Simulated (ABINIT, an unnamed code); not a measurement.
**A GW run on AlGaP2 (zincblende [001] superlattice) (P-4m2) in ABINIT, with inputs changed**

What do changed inputs do to GW on AlGaP2 (zincblende [001] superlattice) (P-4m2)?

Main program and level: ABINIT 10.8.3; LDA and many-body steps on it, plane waves.

The structure was built from a prototype and need not be the compound's stable phase.

**1. Starting point**

Symmetry: P-4m2, No. 115, tetragonal system. Conventional cell: a = 3.832 Å, b = 3.832 Å, c = 5.405 Å, α = 90.00°, β = 90.00°, γ = 90.00°. Nearest to Ga lie 4 P at 2.34 Å. P has 2 Ga at 2.34 Å and 2 Al at 2.35 Å nearest. Nearest to Al lie 4 P at 2.35 Å. It derives from GaP. Farther neighbours are not listed.

Coordinates:

```cif
data_structure
_symmetry_space_group_name_H-M 'P 1'
_symmetry_Int_Tables_number 1
_cell_length_a 3.8318
_cell_length_b 3.8318
_cell_length_c 5.4048
_cell_angle_alpha 90.000
_cell_angle_beta 90.000
_cell_angle_gamma 90.000
_cell_volume 79.36
loop_
_atom_site_label
_atom_site_type_symbol
_atom_site_fract_x
_atom_site_fract_y
_atom_site_fract_z
_atom_site_occupancy
Ga1 Ga 0.00000 0.00000 0.12500 1
P2 P 0.50000 0.00000 0.37424 1
Al3 Al 0.50000 0.50000 0.62500 1
P4 P 0.00000 0.50000 0.87574 1
```

The structure was relaxed with LDA. The structure type comes from a generator and need not be one that this composition takes. The runs that relaxed it are not among those shown.

**2. Screening, 4×4×4 mesh, 128 bands, screening to 176.9 eV**

This step: ABINIT 10.8.3; RPA screening on LDA, plane waves, norm-conserving pseudopotentials.

The RPA dielectric matrix is built and inverted for each q.

File run.abi:

```
acell 3*1.0 Angstrom
rprim 
  3.831797478269 -0.000000000000 -0.000000000000
  -0.000000000000 3.831797478269 0.000000000000
  -0.000000000000 0.000000000000 5.404841216857
ntypat 3
znucl 31 15 13
natom 4
typat 1 2 3 2
xred 
  -0.000000000000 -0.000000000000 0.125000000000
  0.500000000000 -0.000000000000 0.374237784154
  0.500000000000 0.500000000000 0.625000000000
  -0.000000000000 0.500000000000 0.875739439871
pp_dirpath "pseudos"
pseudos "Ga.upf, P.upf, Al.upf"
ecut 45
ngkpt 4 4 4
nshiftk 1
shiftk 0 0 0
kptopt 1
chksymbreak 0
istwfk *1
occopt 1
irdwfk 1
optdriver 3
nband 128
ecuteps 6.5
inclvkb 2
awtr 1
symchi 1
indata_prefix "in"
outdata_prefix "out"
tmpdata_prefix "tmp"
```

On the command line:

```bash
OMP_NUM_THREADS=1 mpirun -n 4 abinit run.abi > log
```

What it wrote:

```text
.Version 10.8.3 of ABINIT. v10.8.2 released Aug 2026.

 Symmetries : space group Pm m 2 (# 25); Bravais oP (primitive ortho.)
[... echo of the input left out ...]
== DATASET  1 ==================================================================
-   mpi_nproc: 4, omp_nthreads: 1 (-1 if OMP is not activated)

--- !DatasetInfo
iteration_state: {dtset: 1, }
dimensions: {natom: 4, nkpt: 27, mband: 128, nsppol: 1, nspinor: 1, nspden: 1, mpw: 7774, }
cutoff_energies: {ecut:  45.0, pawecutdg:  -1.0, }
electrons: {nelect:   3.40000000E+01, charge:   0.00000000E+00, occopt:   1.00000000E+00, tsmear:   1.00000000E-02, }

 SCREENING: Calculation of the susceptibility and dielectric matrices

 Based on a program developped by R.W. Godby, V. Olevano, G. Onida, and L. Reining.
 Incorporated in ABINIT by V. Olevano, G.-M. Rignanese, and M. Torrent.
.Using double precision arithmetic ; gwpc =  8

[... cell and pseudopotentials left out ...]
--------------------------------------------------------------------------------

 ==== K-mesh for the wavefunctions ====
 Number of points in the irreducible wedge :    27
[... list of points left out ...]
 Together with  4 symmetry operations and time-reversal symmetry
 yields    64 points in the full Brillouin Zone.

 ==== Q-mesh for the screening function ====
 Number of points in the irreducible wedge :    27
[... list of points left out ...]
 Together with  4 symmetry operations and time-reversal symmetry
 yields    64 points in the full Brillouin Zone.

 setmesh: FFT mesh size selected  =    32x   32x   45
          total number of points  =        46080

 vcoul_init : cutoff-mode = AUXILIARY_FUNCTION
 q-points for optical limit:   1
     1)      0.000010    0.000020    0.000030

- screening: taking advantage of time-reversal symmetry
- Maximum band index for partially occupied states nbvw = 17
- Remaining bands to be divided among processors   nbcw = 111
- Number of bands treated by each node ~27

 Number of electrons calculated from density =   34.0000; Expected =   34.0000
 average of density, n =  0.063488
 r_s =    1.5550
 omega_plasma =   24.3054 [eV]

 calculating chi0 at frequencies [eV] :
  1    0.000000E+00    0.000000E+00
  2    0.000000E+00    2.430540E+01

--------------------------------------------------------------------------------
  q-point number  1        q = ( 0.000000, 0.000000, 0.000000) [r.l.u.]
--------------------------------------------------------------------------------
[... chi0 elements left out ...]
 For q-point:  0.000010 0.000020 0.000030
  dielectric constant =  11.0612
  dielectric constant without local fields =  12.3883

  Average fulfillment of the sum rule on Im[epsilon] for q-point    1 :     48.35  [%]
[... wings left out ...]
  q-point number  2        q = ( 0.250000, 0.000000, 0.000000) [r.l.u.]
--------------------------------------------------------------------------------
[... chi0 elements left out ...]
  Average fulfillment of the sum rule on Im[epsilon] for q-point    2 :     52.91  [%]

 [... 25 further q-points ...]
```

It took 13 min on 4 MPI ranks of Arm Neoverse V1, shared host; peak memory 4.4 GiB.

This step gave:

```yaml
eps_infinity_with_local_fields_on_this_mesh_along_the_program_s_q_direction: 11.06
the_same_without_local_fields: 12.39
plasma_frequency: 24.31 eV
plane_waves_in_the_screening_matrix: 403
```

Local fields lower ε∞ by 11 %. On a Γ-centred mesh this coarse the value itself is usually too large, while a short band sum pulls it down.

**3. Base**

The self-energy is evaluated for the states that the input lists, and the levels follow from it, in one-shot runs by the linearised quasiparticle equation.

This step: G0W0 on LDA, plane waves, norm-conserving pseudopotentials.

run.abi, as its differences from that of step 2:

```diff
@@ -25,8 +25,17 @@
 irdwfk 1
-optdriver 3
+optdriver 4
 nband 128
+gwcalctyp 0
+ecutsigx 45
+symsigma 1
+nkptgw 2
+kptgw 
+  0.0000000000 0.0000000000 0.0000000000
+  0.5000000000 0.5000000000 0.0000000000
+bdgw 
+  16 19
+  15 19
 ecuteps 6.5
-inclvkb 2
-awtr 1
-symchi 1
+irdscr 1
+ppmodel 1
 indata_prefix "in"
```

What it wrote:

```text
.Version 10.8.3 of ABINIT. v10.8.2 released Aug 2026.

 Symmetries : space group Pm m 2 (# 25); Bravais oP (primitive ortho.)
[... echo of the input left out ...]
== DATASET  1 ==================================================================
-   mpi_nproc: 4, omp_nthreads: 1 (-1 if OMP is not activated)

--- !DatasetInfo
iteration_state: {dtset: 1, }
dimensions: {natom: 4, nkpt: 27, mband: 128, nsppol: 1, nspinor: 1, nspden: 1, mpw: 7774, }
cutoff_energies: {ecut:  45.0, pawecutdg:  -1.0, }
electrons: {nelect:   3.40000000E+01, charge:   0.00000000E+00, occopt:   1.00000000E+00, tsmear:   1.00000000E-02, }

 SIGMA: Calculation of the GW corrections

 Based on a program developped by R.W. Godby, V. Olevano, G. Onida, and L. Reining.
 Incorporated in ABINIT by V. Olevano, G.-M. Rignanese, and M. Torrent.
.Using double precision arithmetic ; gwpc =  8

[... cell and pseudopotentials left out ...]
--------------------------------------------------------------------------------

 ==== K-mesh for the wavefunctions ====
 Number of points in the irreducible wedge :    27
[... list of points left out ...]
 Together with  4 symmetry operations and time-reversal symmetry
 yields    64 points in the full Brillouin Zone.

 ==== Q-mesh for screening function ====
 Number of points in the irreducible wedge :    27
[... list of points left out ...]
 Together with  4 symmetry operations and time-reversal symmetry
 yields    64 points in the full Brillouin Zone.

 vcoul_init : cutoff-mode = AUXILIARY_FUNCTION
 q-points for optical limit:   1
     1)      0.000010    0.000020    0.000030
 setmesh: FFT mesh size selected  =    45x   45x   64
          total number of points  =       129600

 Number of electrons calculated from density =   34.0000; Expected =   34.0000
 average of density, n =  0.063488
 r_s =    1.5550
 omega_plasma =   24.3054 [eV]

 === KS Band Gaps ===
  >>>> For spin  1
   Minimum direct gap =   1.4953 [eV], located at k-point      :   0.0000  0.0000  0.0000
   Fundamental gap    =   1.4395 [eV], Top of valence bands at :   0.0000  0.0000  0.0000
                                       Bottom of conduction at :   0.5000  0.5000  0.0000
 SIGMA fundamental parameters:
 PLASMON POLE MODEL  1
 number of plane-waves for SigmaX                 7731
 number of plane-waves for SigmaC and W            403
 number of plane-waves for wavefunctions          7731
 number of bands                                   128
 number of independent spin polarizations            1
 number of spinorial components                      1
 number of k-points in IBZ                          27
 number of q-points in IBZ                          27
 number of symmetry operations                       4
 number of k-points in BZ                           64
 number of q-points in BZ                           64
 number of frequencies for dSigma/dE                 9
 frequency step for dSigma/dE [eV]                0.25
 number of omega for Sigma on real axis              0
 max omega for Sigma on real axis  [eV]           0.00
 zcut for avoiding poles [eV]                     0.10

 EPSILON^-1 parameters (SCR file):
 dimension of the eps^-1 matrix on file            403
 dimension of the eps^-1 matrix used               403
 number of plane-waves for wavefunctions          7731
 number of bands                                   128
 number of q-points in IBZ                          27
 number of frequencies                               2
 number of real frequencies                          1
 number of imag frequencies                          1

 matrix elements of self-energy operator (all in [eV])

 Perturbative Calculation

--- !SelfEnergy_ee
iteration_state: {dtset: 1, }
kpoint     : [   0.000,    0.000,    0.000, ]
spin       : 1
KS_gap     :    1.495
QP_gap     :    2.316
Delta_QP_KS:    0.821
data: !SigmaeeData |
     Band     E0 <VxcDFT>   SigX SigC(E0)      Z dSigC/dE  Sig(E)    E-E0       E
       16   4.796 -12.580 -14.635   1.332   0.774  -0.292 -13.140  -0.559   4.236
       17   4.796 -12.580 -14.635   1.332   0.774  -0.292 -13.140  -0.560   4.237
       18   6.291  -9.593  -5.643  -3.622   0.798  -0.253  -9.331   0.261   6.553
       19   6.525 -11.318  -6.997  -3.635   0.793  -0.261 -10.774   0.544   7.069

--- !SelfEnergy_ee
iteration_state: {dtset: 1, }
kpoint     : [   0.500,    0.500,    0.000, ]
spin       : 1
KS_gap     :    3.850
QP_gap     :    4.856
Delta_QP_KS:    1.006
data: !SigmaeeData |
     Band     E0 <VxcDFT>   SigX SigC(E0)      Z dSigC/dE  Sig(E)    E-E0       E
       15   2.327 -11.480 -14.308   2.048   0.764  -0.309 -12.076  -0.596   1.731
       16   2.327 -11.480 -14.308   2.048   0.764  -0.309 -12.076  -0.596   1.731
       17   2.386 -10.990 -14.055   2.101   0.762  -0.312 -11.725  -0.735   1.650
       18   6.236  -9.313  -5.401  -3.574   0.801  -0.248  -9.042   0.271   6.506
       19   6.236  -9.313  -5.401  -3.574   0.801  -0.248  -9.042   0.271   6.506

== END DATASET(S) ==============================================================
================================================================================

 -outvars: echo values of variables after computation  --------
           etotal      0.0000000000E+00
            nband         128
             nkpt          27
          spgroup          25
 [... the other variables as echoed above ...]

 Calculation completed.
```

It took 70 s on 4 MPI ranks; peak memory 4.2 GiB.

This step gave:

- G0W0 gap on the points computed: 2.269 eV
- starting gap on the mesh: 1.439 eV
- k of the valence top: 0, 0, 0
- k of the conduction bottom: 0.5, 0.5, 0
- Z at the valence top: 0.774
- Z at the conduction bottom: 0.801
- least direct G0W0 gap on the computed points: 2.316 eV

The gap on the mesh goes from 1.44 eV to 2.27 eV, a correction of +0.83 eV.

(Part 1 of 2 ends here.)

[Paths, hosts, dates, memory and timing lines, banners, echoed tables and standing remarks are left out of the program output.]

[Logs are printed without paths, hosts, clocks, repeated set-up lines and the standing remarks that a program may print on its own settings, such as how far it seeks lower states.]

[Runs of the session that timed out or met a known fault of the program may be left out.]

[Hosts, paths, dates, database ids (printed as entryN), source tags and the programs' standing remarks are cut or masked in the printed files.]

[G0W0 gaps are taken among the corrected bands and points alone; a level outside them can change the order at an edge.]

[Where the unnamed code stands beside ABINIT at settings called matched, ABINIT's density can come from a denser mesh and the files from another edition; pairs whose starting gaps differed by over 0.03 eV were left out, so agreement reads better than it is.]
